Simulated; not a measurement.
# Rh in Ru(0001), 2x2: scattering by a point defect

Aim: the resistance that Rh in Ru(0001), 2x2 adds to the host.

Calculated with an electronic-structure code; plane-wave DFT, PBE, PAW files; ballistic transport by layer matching (Landauer), zero bias; PAW set soft_1, in the first sound run; inputs show where later runs differ.

Report form: the programs' logs are mostly left out.

**1. The structure**

The cell holds 64 atoms: 63 Ru and 1 Rh. Cell: a = 5.412 Å, b = 5.412 Å, c = 34.255 Å, α = 90.0°, β = 90.0°, γ = 120.0°. It derives from Ru. Regions: lead, 40 atoms (40 Ru); scattering region, 24 atoms (23 Ru and 1 Rh). The structure is stacked along c, and the current runs across the ab planes.

**2. Transmission at ideal sites**

The defect sits in one plane of the supercell, all atoms on ideal sites; the layers about the cell's end are the lead. The mesh across the current, 12×12, is finer than the density's, because channels open and close sharply across the zone. Energies from -0.1 to 0.1 eV in steps of 0.05 eV are too few for the program's thermal sum, so it prints no conductance; for a metal the transmission near the Fermi level serves, at a fraction of the cost.

Input file input.yaml:

```yaml
crystal:
  lattice:
    - [5.4116, 0.0, 0.0]
    - [-2.7058, 4.6865830751, 0.0]
    - [0.0, 0.0, 34.2552]
  atoms:
    - { symbol: Ru, position: [0.1666666667, 0.3333333333, 0.03125] }
    - { symbol: Ru, position: [0.1666666667, 0.8333333333, 0.03125] }
    - { symbol: Ru, position: [0.6666666667, 0.3333333333, 0.03125] }
    - { symbol: Ru, position: [0.6666666667, 0.8333333333, 0.03125] }
    - { symbol: Ru, position: [0.3333333333, 0.1666666667, 0.09375] }
    - { symbol: Ru, position: [0.3333333333, 0.6666666667, 0.09375] }
    - { symbol: Ru, position: [0.8333333333, 0.1666666667, 0.09375] }
    - { symbol: Ru, position: [0.8333333333, 0.6666666667, 0.09375] }
[... 52 atom lines left out ...]
    - { symbol: Ru, position: [0.3333333333, 0.1666666667, 0.96875] }
    - { symbol: Ru, position: [0.3333333333, 0.6666666667, 0.96875] }
    - { symbol: Ru, position: [0.8333333333, 0.1666666667, 0.96875] }
    - { symbol: Ru, position: [0.8333333333, 0.6666666667, 0.96875] }
kpoints:
  mp_grid: { grid: [5, 5, 1] }
hamiltonian:
  xc: pbe
  pseudopotentials: { kind: paw, paw: { folder: soft_1 } }
scf:
  occupations: { method: fermi_dirac, width: 0.1 }
output:
  transmission: { leads: [[0, 8]], kmesh: [12, 12], e_range: [-0.1, 0.1], de: 0.05 }
  write_potential: true
  write_density: true
  volumetric_format: npy
  elf: true
```

Started as:

```
$ dft run input.yaml --threads 4 --pin off --max-ram 15360MiB --backend cpu --events-out ev --progress --plain --runs-dir out
```

The job ended after 8 min (4 threads of Arm Neoverse V1, shared host; peak memory 8.1 GiB).

This run has no spin polarisation although its electron count is odd.

This step gave:

* free energy: -376763.4347 eV
* energy at zero smearing: -376762.3808 eV
* Fermi energy: 23.36 eV
* cell area: 25.36 Å²
* transmission per spin nearest the Fermi level: 5.430
* open channels per spin nearest the Fermi level: 5.931
* step of the lead's potential: 0.3 meV

Per spin. Table of transmission, zone mean by energy, zero at the Fermi level:

| energy (eV) | transmission, zone mean |
| --- | --- |
| -0.1000 | 5.18 |
| -0.0500 | 5.44 |
| 0.0000 | 5.43 |
| 0.0500 | 5.36 |
| 0.1000 | 4.98 |

Per spin. Table of open channels, zone mean, lead by energy, zero at the Fermi level:

| energy (eV) | open channels, zone mean, lead |
| --- | --- |
| -0.1000 | 5.64 |
| -0.0500 | 6.01 |
| 0.0000 | 5.93 |
| 0.0500 | 5.81 |
| 0.1000 | 5.18 |

Transmission over k1 and k2. At 0.0000 eV from the Fermi level.

Values, 12 rows by 12 columns:
```
 5.4  6.2  4.1  3.2  3.2  4.1  6.2  5.4  5.9  4.3  4.3  5.9
 3.8  4.1  4.9  4.9  4.9  4.9  4.9  4.1  3.8  4.3  3.6  4.3
 3.0  3.2  4.9  6.8  6.7  6.7  6.8  4.9  3.2  3.0  4.3  4.3
 3.8  3.2  4.9  6.7  6.9  9.4  6.9  6.7  4.9  3.2  3.8  5.9
 5.4  4.1  4.9  6.7  9.4 11.7 11.7  9.4  6.7  4.9  4.1  5.4
 5.5  6.2  4.9  6.8  6.9 11.7 11.8 11.7  6.9  6.8  4.9  6.2
 5.4  5.4  4.1  4.9  6.7  9.4 11.7 11.7  9.4  6.7  4.9  4.1
 3.8  5.9  3.8  3.2  4.9  6.7  6.9  9.4  6.9  6.7  4.9  3.2
 3.0  4.3  4.3  3.0  3.2  4.9  6.8  6.7  6.7  6.8  4.9  3.2
 3.8  4.3  3.6  4.3  3.8  4.1  4.9  4.9  4.9  4.9  4.9  4.1
 5.4  5.9  4.3  4.3  5.9  5.4  6.2  4.1  3.2  3.2  4.1  6.2
 5.5  5.4  3.8  3.0  3.8  5.4  5.5  5.4  3.8  3.0  3.8  5.4
```
Columns: k1 (b1) from -0.5 to 0.417; rows upwards: k2 (b2) from -0.5 to 0.417.

Open channels over k1 and k2. At 0.0000 eV from the Fermi level.

Ten even steps from '0' (3.0) to '9' (12.0):
```
342112434224
122222221212
012444421022
112448442114
322489984223
342449994424
332248998422
141124484421
022012444421
121212222222
342243421124
331013331013
```
Columns: k1 (b1) from -0.5 to 0.417; rows upwards: k2 (b2) from -0.5 to 0.417.

Electrostatic potential energy in the ca plane at fractional y = 0.333, with atoms of Ru and Rh within 0.2 Å of it. With pseudopotentials it is smooth inside the atoms' cores, unlike the true potential.

Ten even steps from '0' (-70 eV) to '9' (24 eV), each cell a mean:
```
99999986689999999976799999999876799999999866
99999986689999999976799999999876899999999866
86579998899975689998899865689988999865799988
41038999999730158999999620269999998410389999
30027999999610038999999500059999998300279999
51148999999831259999999621279999998511489999
86689998899986789998899976799988999866899988
99999986689999999976799999999876799999999866
99999986689999999976799999999876899999999866
86579998899975689998899865789988999865799988
41038999999730158999999632369999998410389999
30027999999610038999999520259999998300279999
51148999999831259999999632379999998511489999
86689998899986789998899976799988999866899988
```
Columns run along c (16.0 Å, from fractional 0.27 to 0.73 of the cell; values clipped at the 3rd and 97th percentile), rows up along a (5.4 Å). Atoms in or near the plane, at fractional coordinates: Ru at (0.28, 0.17), Ru at (0.28, 0.67), Ru at (0.41, 0.17), Ru at (0.41, 0.67), Rh at (0.53, 0.17), Ru at (0.53, 0.67), Ru at (0.66, 0.17), Ru at (0.66, 0.67).

ELF in the ca plane at fractional y = 0.333, with atoms of Ru and Rh within 0.2 Å of it. It is the smooth field of the valence electrons, not physical close to the nuclei.

Ten even steps from '0' (0.23) to '9' (0.75), each cell a mean:
```
00001013300100000023200000000023100000010133
00000013300000000013200000000023100000000133
14420101101024310001000134311001000144201011
56651010010266640100010366630100111576610100
66562011110265651111110465640111101565620111
56651110010166640100010366620100011466511100
13310001100013310001000023201001000133100011
00001013300100000023200000000023100000010133
00000013300000000013200000000023100000000133
14420101101024310001000034300001000144201011
56651010010266640100010379730100111576610100
66562011110265651111110489840111101565620111
56651110010166640100010378720100011466511100
13310001100013310001000023200011000133100011
```
Columns run along c (16.0 Å, from fractional 0.27 to 0.73 of the cell), rows up along a (5.4 Å). Atoms in or near the plane, at fractional coordinates: Ru at (0.28, 0.17), Ru at (0.28, 0.67), Ru at (0.41, 0.17), Ru at (0.41, 0.67), Rh at (0.53, 0.17), Ru at (0.53, 0.67), Ru at (0.66, 0.17), Ru at (0.66, 0.67).

Valence density in the ca plane at fractional y = 0.333, with atoms of Ru and Rh within 0.2 Å of it. It is the smooth field of the valence electrons, not physical close to the nuclei.

Ten even steps from '0' (0 e/Å³) to '9' (14 e/Å³), each cell a mean:
```
00000001000000000001000000000001000000000011
00000001000000000001000000000001000000000000
01100000000001100000000011100000000011000000
25520000000035410000000146410000000255200000
37740000000048620000000168510000000378400000
14420000000025410000000135300000000145200000
01100000000001000000000001000000000001000000
00000001000000000001000000000001000000000011
00000001000000000001000000000001000000000000
01100000000001100000000011100000000011000000
25520000000035410000000147410000000255200000
37740000000048620000000269610000000378400000
14420000000025410000000146310000000145200000
01100000000001000000000001000000000001000000
```
Columns run along c (16.0 Å, from fractional 0.27 to 0.73 of the cell), rows up along a (5.4 Å). Atoms in or near the plane, at fractional coordinates: Ru at (0.28, 0.17), Ru at (0.28, 0.67), Ru at (0.41, 0.17), Ru at (0.41, 0.67), Rh at (0.53, 0.17), Ru at (0.53, 0.67), Ru at (0.66, 0.17), Ru at (0.66, 0.67).

Over the solved energies the transmission per spin lies between 4.98 and 5.44, out of 5.71 channels of the lead on average (up to 6.01).

**3. Resistance at ideal sites**

This step: plane-wave DFT, PBE, PAW files; ballistic transport by layer matching (Landauer), zero bias; area resistance of the defect plane and resistivity an atomic per cent; PAW set soft_1.

This step gave:

```yaml
area_resistance: 0.05184 fΩ m²
t_over_the_leads_mean_channel_count: 0.9143
resistivity_per_at_scaled_from_this_dense_plane_with_the_factor_3_over_4_for_isotropic_scattering: 0.7264 µΩ cm
```

Averaged over the energies near the Fermi level, 91.4 % of the channels pass, which makes 0.0518 fΩ m².

By hand, with T and the leads' channels N averaged over the energies near the Fermi level: RA = A (h/2e²)(1/T − 1/N) = 25.36×10⁻²⁰ m² × 12 906 Ω × (1/5.410 − 1/5.917) = 0.0518 fΩ m². Per atomic per cent: RA × A / V_atom × 0.01 × 3/4 = 0.726 µΩ cm, with the host's V_atom = 13.57 Å³.

**4. Relaxing the neighbours**

The neighbours of the defect are let go while the lead's layers stay on their sites, since a lead must repeat to 0.01 Å.

This step: plane-wave DFT, PBE, PAW files; relaxation with the lead's layers held; PAW set soft_1.

Edit input.yaml of step 2 so:

```diff
@@ -77,7 +77,6 @@
   occupations: { method: fermi_dirac, width: 0.1 }
-output:
-  transmission: { leads: [[0, 8]], kmesh: [12, 12], e_range: [-0.1, 0.1], de: 0.05 }
-  write_potential: true
-  write_density: true
-  volumetric_format: npy
-  elf: true
+relax:
+  f_tol: 0.03
+  max_steps: 40
+  constraints:
+    - { sites: [0, 1, 2, 3, 4, 5, 6, 7, 8, 9, 10, 11, 12, 13, 14, 15, 16, 17, 18, 19, 44, 45, 46, 47, 48, 49, 50, 51, 52, 53, 54, 55, 56, 57, 58, 59, 60, 61, 62, 63] }
```

Elapsed: 7 min, on 4 threads; peak memory 8.1 GiB.

Relaxation path:

| step | energy less that of the first step (eV) | largest force component (eV/Å) |
| --- | --- | --- |
| 1 | 0.0000 | 0.2099 |
| 2 | -0.0087 | 0.0583 |
| 3 | -0.0099 | 0.0075 |

The atoms that moved most (Å):

| atom | dx | dy | dz | length |
| --- | --- | --- | --- | --- |
| Ru30 | 0.000 | 0.001 | -0.015 | 0.015 |
| Ru29 | 0.001 | -0.001 | -0.015 | 0.015 |
| Ru31 | -0.001 | -0.001 | -0.015 | 0.015 |
| Ru38 | 0.000 | 0.001 | 0.014 | 0.015 |
| Ru39 | -0.001 | -0.001 | 0.014 | 0.015 |
| Ru37 | 0.001 | -0.001 | 0.014 | 0.015 |

This step gave:

```yaml
free_energy: -376763.4449 eV
energy_at_zero_smearing: -376762.3918 eV
```

The largest force component on a free atom ends at 0.0075 eV/Å, under the tolerance of 0.03, after 3 steps.

**5. Transmission after relaxation, relaxed yes**

The transmission is solved again on the relaxed atoms.

This step: plane-wave DFT, PBE, PAW files; ballistic transport by layer matching (Landauer), zero bias; PAW set soft_1.

Input file input.yaml:

```yaml
crystal:
  lattice:
    - [5.4116, 0.0, 0.0]
    - [-2.7058, 4.6865830751, 0.0]
    - [0.0, 0.0, 34.2552]
  atoms:
    - { symbol: Ru, position: [0.1666666667, 0.3333333333, 0.03125] }
    - { symbol: Ru, position: [0.1666666667, 0.8333333333, 0.03125] }
    - { symbol: Ru, position: [0.6666666667, 0.3333333333, 0.03125] }
    - { symbol: Ru, position: [0.6666666667, 0.8333333333, 0.03125] }
    - { symbol: Ru, position: [0.3333333333, 0.1666666667, 0.09375] }
    - { symbol: Ru, position: [0.3333333333, 0.6666666667, 0.09375] }
    - { symbol: Ru, position: [0.8333333333, 0.1666666667, 0.09375] }
    - { symbol: Ru, position: [0.8333333333, 0.6666666667, 0.09375] }
[... 52 atom lines left out ...]
    - { symbol: Ru, position: [0.3333333333, 0.1666666667, 0.96875] }
    - { symbol: Ru, position: [0.3333333333, 0.6666666667, 0.96875] }
    - { symbol: Ru, position: [0.8333333333, 0.1666666667, 0.96875] }
    - { symbol: Ru, position: [0.8333333333, 0.6666666667, 0.96875] }
kpoints:
  mp_grid: { grid: [5, 5, 1] }
hamiltonian:
  xc: pbe
  pseudopotentials: { kind: paw, paw: { folder: soft_1 } }
scf:
  occupations: { method: fermi_dirac, width: 0.1 }
output:
  transmission:
    leads: [[0, 8]]
    kmesh: [10, 10]
    e_range: [-0.05, 0.05]
    de: 0.05
  write_potential: true
  write_density: true
  volumetric_format: npy
```

Elapsed: 6.2 min, on 4 threads; peak memory 8.1 GiB.

Numbers from this step:

```yaml
free_energy: -376763.4446 eV
energy_at_zero_smearing: -376762.3916 eV
transmission_per_spin_nearest_the_fermi_level: 4.832
open_channels_per_spin_nearest_the_fermi_level: 5.28
step_of_the_lead_s_potential: 0.5 meV
```

Per spin. The transmission, zone mean by energy, zero at the Fermi level:

| energy (eV) | transmission, zone mean |
| --- | --- |
| -0.0500 | 4.84 |
| 0.0000 | 4.83 |
| 0.0500 | 5.37 |

Transmission over k1 and k2. At 0.0000 eV from the Fermi level.

Ten even steps from '_' (1.9) to '@' (11.7):
```
..--::::::--..______
..::--::::--::..____
..::::==**==::::..__
..::::**@@@@**::::..
------==@@@@@@==----
....::::**@@@@**::::
..__..::::==**==::::
..____..::--::::--::
..______..--::::::--
--........--........
```
Columns: k1 (b1) from -0.5 to 0.4; rows upwards: k2 (b2) from -0.5 to 0.4.

Over the solved energies the transmission per spin lies between 4.83 and 5.37, out of 5.5 channels of the lead on average (up to 6.06).

**6. Resistance after relaxation**

This step: plane-wave DFT, PBE, PAW files; ballistic transport by layer matching (Landauer), zero bias; area resistance of the defect plane and resistivity an atomic per cent; PAW set soft_1.

Numbers from this step:

```yaml
area_resistance: 0.05747 fΩ m²
t_over_the_leads_mean_channel_count: 0.9119
resistivity_per_at_scaled_from_this_dense_plane_with_the_factor_3_over_4_for_isotropic_scattering: 0.8053 µΩ cm
```

Averaged over the energies near the Fermi level, 91.2 % of the channels pass, which makes 0.0575 fΩ m², against 0.0518 on ideal sites.

**7. Outcome**

```json
{"share of channels that pass, rigid": "0.914", "area resistance, rigid": "0.0518 fΩ m²", "resistivity per at.% from the area resistance, times 3/4, rigid": "0.726 µΩ cm", "share of channels that pass, relaxed": "0.912", "area resistance, relaxed": "0.0575 fΩ m²", "resistivity per at.% from the area resistance, times 3/4, relaxed": "0.805 µΩ cm"}
```

The plane of defects adds 0.057 fΩ m². Scaled to one atomic per cent that is 1.1 µΩ cm as it stands and 0.81 with the factor 3/4 for isotropic scattering on a spherical Fermi surface. These are rough estimates of the dilute value, not bounds. One Rh in each 2x2 cell reflects 8.8 % of the lead's channels. The relaxed cell differs by 11 % in resistance; between the two runs the lead's own channel count goes from 5.92 to 5.5, so sampling may have a part in it. The defects form a dense periodic sheet that scatters coherently, unlike a dilute random alloy. T and N are means over the solved energies nearest the Fermi level.

[Logs are printed without paths, hosts, clocks, repeated set-up lines and the standing remarks that a program may print on its own settings, such as how far it seeks lower states.]

[Hosts, paths, dates, database ids (printed as entryN), source tags and the programs' standing remarks are cut or masked in the printed files.]
